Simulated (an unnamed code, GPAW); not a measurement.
**Work function of 1T-ZrSe2 monolayer at several levels**

Aim: the work function of both faces of 1T-ZrSe2 monolayer, and its spread over functionals and bases. Where a layer proves gapped, the work function hangs on where the smearing puts the Fermi level, and the band edges take its place.

Program: GPAW 26.7.0 and the unnamed code. Level of theory: unnamed-code plane waves; layer without images along its normal, relaxation of atoms and in-plane cell, in the first sound run; inputs show where later runs differ. Results are calculated unless marked as measured.

Report form: the programs' logs are mostly left out.

**1. Starting point**

The cell holds 3 atoms: 2 Se and 1 Zr. Cell: a = 3.800 Å, b = 3.800 Å, c = 21.463 Å, α = 90.0°, β = 90.0°, γ = 120.0°. Vacuum lies along c.

**2. Relaxation**

Forces are removed first; all later runs use this geometry.

The input, input.yaml:

```yaml
crystal:
  lattice:
    - [3.8, 0.0, 0.0]
    - [-1.9, 3.2908965344, 0.0]
    - [0.0, 0.0, 21.4633461679]
  atoms:
    - { symbol: Se, position: [0.6666666667, 0.3333333333, 0.4193195194] }
    - { symbol: Zr, position: [0.0, 0.0, 0.5] }
    - { symbol: Se, position: [0.3333333333, 0.6666666667, 0.5806804806] }
  periodic: [true, true, false]
kpoints:
  mp_grid: { grid: [9, 9, 1] }
hamiltonian:
  xc: pbe
scf:
  occupations: { method: fermi_dirac, width: 0.05 }
relax:
  f_tol: 0.01
  max_steps: 90
  cell: {}
```

Started as:

```sh
> dft run input.yaml --threads 4 --pin off --max-ram 8192MiB --backend cpu --events-out ev --progress --plain --runs-dir out
```

Elapsed: 5.5 s, on 4 threads of AMD EPYC 9R14 (Zen 4), shared host; peak memory 0.84 GiB; 19 s of CPU time.

The steps of the relaxation:

```
step  energy less that of the first step (eV)  largest force component (eV/Å)  volume (Å³)
   1                                   0.0000                          1.3322       384.25
   2                                  -0.1821                          0.4984       382.18
   3                                  -0.2066                          0.0504       384.57
   4                                  -0.2069                          0.0016       384.28
  5*                                  -0.2069                          0.0016       384.28
```

Relaxation steps marked * repeat the geometry before them on a plane-wave basis chosen anew for their cell, so energy and pressure can jump there.

The run keeps the 12 symmetry operations that it works with, so distortions that break them were not tested.

```
cell as run  before  after  change
      a (Å)   3.800  3.800  +0.0 %
      b (Å)   3.800  3.800  +0.0 %
```

The atoms that moved most (Å, along periodic axes as changes of fractional coordinates times the final cell, across vacuum about the mean position):

```
atom     dx     dy      dz  length
 Se1  0.000  0.000   0.150   0.150
 Se3  0.000  0.000  -0.150   0.150
```

Final coordinates:

```xyz
3
Lattice="3.8001 0.0000 0.0000 -1.9001 3.2910 0.0000 0.0000 0.0000 30.7267" Properties=species:S:1:pos:R:3
Se    1.9001    1.0970    9.1500
Zr    0.0000    0.0000   10.7317
Se    0.0000    2.1940   12.3134
```

Numbers from this step:

```yaml
free_energy: -15126.0607 eV
gap_by_band_count: 0.5271 eV
symmetry_operations: 12
```

The relaxation lowered the energy of the cell by 0.207 eV.

**3. The slab's potential**

With the geometry fixed, the planar mean of the potential gives the vacuum level on each side.

This step: GPAW, PAW setups; slab in vacuum (GPAW 26.7.0).

The cell differs from the one that the last finished run ended in (c 30.727 → 21.163 Å).

The input, run.py:

```python
import json
import numpy as np
from ase import Atoms
from gpaw import GPAW, PW

slab = Atoms(
    ['Se', 'Zr', 'Se'],
    positions=[
        [1.90006, 1.09700, 9.00000],
        [-0.00000, -0.00000, 10.58170],
        [-0.00000, 2.19400, 12.16339]],
    cell=[[3.80012, 0.0, -0.0], [-1.90006, 3.291, -0.0], [-0.0, -0.0, 21.1634]],
    pbc=[True, True, False])

slab.calc = GPAW(mode=PW(400), xc='PBE', kpts={'size': (9, 9, 1), 'gamma': True},
                 occupations={'name': 'fermi-dirac', 'width': 0.05}, nbands='140%',
                 convergence={'density': 1e-05}, maxiter=200,
                 poissonsolver={'dipolelayer': 'xy'},
                 symmetry={'tolerance': 1e-3}, txt='slab.txt')
result = {}
energy = slab.get_potential_energy()
fermi = slab.calc.get_fermi_level()
v = slab.calc.get_electrostatic_potential().mean((0, 1)) - fermi
n = slab.calc.get_pseudo_density().mean((0, 1))
L = slab.cell[2, 2]
z = np.arange(len(v)) * L / len(v)
low, high = slab.positions[:, 2].min(), slab.positions[:, 2].max()
below, above = np.interp([low - 6.8, high + 6.8], z, v)
slopes = [np.interp(x, z, np.gradient(v, z)) for x in (low - 6.8, high + 6.8)]
eps = np.array([[slab.calc.get_eigenvalues(k, s) for k in range(len(slab.calc.get_ibz_k_points()))]
                for s in range(slab.calc.get_number_of_spins())]) - fermi
top, bottom = eps[eps < 0].max(), eps[eps > 0].min()
dipole = slab.get_dipole_moment()[2]
print(f'energy {energy:.4f} eV, Fermi level {fermi:.4f} eV, dipole {dipole:.5f} e A')
print(f'potential 6.8 A off the faces, from the Fermi level: lower {below:.4f} eV, upper {above:.4f} eV')
print(f'slope of the potential there: lower {slopes[0]:.5f}, upper {slopes[1]:.5f} eV/A')
print(f'nearest levels on the mesh: {top:.4f} and {bottom:.4f} eV')
print('magnetic moment', round(slab.get_magnetic_moment(), 3))
result.update(energy=energy, fermi=fermi, dipole=dipole, below=below, above=above, slopes=slopes, edges=[top, bottom],
              z=z.tolist(), v=v.tolist(), n=n.tolist(), positions=slab.positions.tolist(),
              forces=slab.get_forces(apply_constraint=False).tolist(), moments=slab.get_magnetic_moments().tolist())
json.dump(result, open('result.json', 'w'))
```

Started as:

```sh
> OMP_NUM_THREADS=1 OPENBLAS_NUM_THREADS=1 python run.py
```

Numbers from this step:

| Item | Value |
| --- | --- |
| dipole along the normal | 8.49e-5 e·Å |
| levels nearest the Fermi level on the mesh | -0.2355, 0.2932 eV from the Fermi level |
| upper work function | 5.398 eV |
| lower work function | 5.397 eV |
| upper ionisation energy | 5.634 eV |

The electrostatic potential energy of an electron (without an applied field's), less the Fermi level, planar mean by z:

```
z (Å)  electrostatic potential energy of an electron (without an applied field's), less the Fermi level, planar mean (eV)
  0.0                                                                                                                5.40
  0.5                                                                                                                5.40
  1.0                                                                                                                5.40
  1.5                                                                                                                5.40
  2.0                                                                                                                5.40
  2.5                                                                                                                5.40
  3.0                                                                                                                5.40
  3.5                                                                                                                5.40
  4.0                                                                                                                5.40
  4.5                                                                                                                5.40
  5.0                                                                                                                5.40
  5.5                                                                                                                5.40
  6.0                                                                                                                5.39
  6.5                                                                                                                5.37
  7.0                                                                                                                5.30
  7.5                                                                                                                4.94
  8.0                                                                                                                3.34
  8.5                                                                                                               -3.26
  9.0                                                                                                               -14.3
  9.5                                                                                                               -6.52
 10.0                                                                                                               -7.27
 10.5                                                                                                               -15.6
 11.0                                                                                                               -10.2
 11.5                                                                                                               -5.19
 12.0                                                                                                               -13.1
 12.5                                                                                                               -7.47
 13.0                                                                                                                2.03
 13.5                                                                                                                4.66
 14.0                                                                                                                5.24
 14.5                                                                                                                5.36
 15.0                                                                                                                5.39
 15.5                                                                                                                5.40
 16.0                                                                                                                5.40
 16.5                                                                                                                5.40
 17.0                                                                                                                5.40
 17.5                                                                                                                5.40
 18.0                                                                                                                5.40
 18.5                                                                                                                5.40
 19.0                                                                                                                5.40
 19.5                                                                                                                5.40
 20.0                                                                                                                5.40
 20.5                                                                                                                5.40
 21.0                                                                                                                5.40
```

Table of pseudo valence density, planar mean by z:

```
z (Å)  pseudo valence density, planar mean (e/Å³)
  5.5                                      5.7e-5
  6.0                                      2.5e-4
  6.5                                     0.00111
  7.0                                     0.00527
  7.5                                      0.0240
  8.0                                      0.0995
  8.5                                       0.272
  9.0                                       0.206
  9.5                                       0.366
 10.0                                       0.414
 10.5                                       0.819
 11.0                                       0.519
 11.5                                       0.352
 12.0                                       0.256
 12.5                                       0.293
 13.0                                       0.153
 13.5                                      0.0396
 14.0                                     0.00853
 14.5                                     0.00182
 15.0                                      4.1e-4
 15.5                                      9.2e-5
 16.0                                      2.1e-5
```

The layer is gapped, so the Fermi level lies somewhere inside the gap, set by smearing and numerics, and these work functions are no property of the material; the band edges below the vacuum level are. The potential is flat to 2.3e-5 eV/Å where it is read, so the vacuum is wide enough. The geometry is the other program's minimum; here the largest force on a free atom is 0.026 eV/Å.

**4. Self-consistent run: xc = "vdW-DF2"**

The same geometry under vdW-DF2, to see how far the functional moves the levels against the vacuum (the van der Waals functionals take revPBE setups).

run.py: that of step 3 with these lines changed.

```diff
@@ -14,3 +14,3 @@
 
-slab.calc = GPAW(mode=PW(400), xc='PBE', kpts={'size': (9, 9, 1), 'gamma': True},
+slab.calc = GPAW(mode=PW(400), xc='vdW-DF2', kpts={'size': (9, 9, 1), 'gamma': True},
                  occupations={'name': 'fermi-dirac', 'width': 0.05}, nbands='140%',
```

Hardware: 1 thread.

This step gave:

```
dipole along the normal                    : 8.40e-5 e·Å
levels nearest the Fermi level on the mesh : -0.2735, 0.3312 eV from the Fermi level
upper work function                        : 5.696 eV
lower work function                        : 5.695 eV
upper ionisation energy                    : 5.969 eV
```

Electrostatic potential energy of an electron (without an applied field's), less the Fermi level, planar mean against z:

```
z (Å)  electrostatic potential energy of an electron (without an applied field's), less the Fermi level, planar mean (eV)
  0.0                                                                                                                5.70
  0.5                                                                                                                5.69
  1.0                                                                                                                5.69
  1.5                                                                                                                5.69
  2.0                                                                                                                5.69
  2.5                                                                                                                5.69
  3.0                                                                                                                5.69
  3.5                                                                                                                5.69
  4.0                                                                                                                5.69
  4.5                                                                                                                5.69
  5.0                                                                                                                5.69
  5.5                                                                                                                5.69
  6.0                                                                                                                5.69
  6.5                                                                                                                5.66
  7.0                                                                                                                5.57
  7.5                                                                                                                5.16
  8.0                                                                                                                3.46
  8.5                                                                                                               -3.24
  9.0                                                                                                               -14.4
  9.5                                                                                                               -6.67
 10.0                                                                                                               -7.52
 10.5                                                                                                               -15.9
 11.0                                                                                                               -10.4
 11.5                                                                                                               -5.37
 12.0                                                                                                               -13.2
 12.5                                                                                                               -7.47
 13.0                                                                                                                2.12
 13.5                                                                                                                4.85
 14.0                                                                                                                5.49
 14.5                                                                                                                5.65
 15.0                                                                                                                5.68
 15.5                                                                                                                5.69
 16.0                                                                                                                5.69
 16.5                                                                                                                5.70
 17.0                                                                                                                5.70
 17.5                                                                                                                5.70
 18.0                                                                                                                5.70
 18.5                                                                                                                5.70
 19.0                                                                                                                5.70
 19.5                                                                                                                5.70
 20.0                                                                                                                5.70
 20.5                                                                                                                5.70
 21.0                                                                                                                5.70
```

Pseudo valence density, planar mean against z:

```
z (Å)  pseudo valence density, planar mean (e/Å³)
  5.5                                      7.9e-5
  6.0                                      3.2e-4
  6.5                                     0.00136
  7.0                                     0.00597
  7.5                                      0.0251
  8.0                                      0.0994
  8.5                                       0.272
  9.0                                       0.206
  9.5                                       0.366
 10.0                                       0.414
 10.5                                       0.816
 11.0                                       0.518
 11.5                                       0.352
 12.0                                       0.256
 12.5                                       0.293
 13.0                                       0.152
 13.5                                      0.0407
 14.0                                     0.00943
 14.5                                     0.00218
 15.0                                      5.3e-4
 15.5                                      1.2e-4
 16.0                                      3.3e-5
```

Force by atom:

```
atom  x (eV/Å)  y (eV/Å)  z (eV/Å)   size
 Se1     0.000     0.000    -0.552  0.552
 Zr2     0.000     0.000     0.000  0.000
 Se3     0.000     0.000     0.552  0.552
```

The highest filled level lies 0.274 eV under the Fermi level, so the ionisation energy from the upper face is 5.696 + 0.274 = 5.969 eV, against 5.634 eV in the base run.

[end of part 1 of 3]

[Logs are printed without paths, hosts, clocks, repeated set-up lines and the standing remarks that a program may print on its own settings, such as how far it seeks lower states.]

[Hosts, paths, dates, database ids (printed as entryN), source tags and the programs' standing remarks are cut or masked in the printed files.]
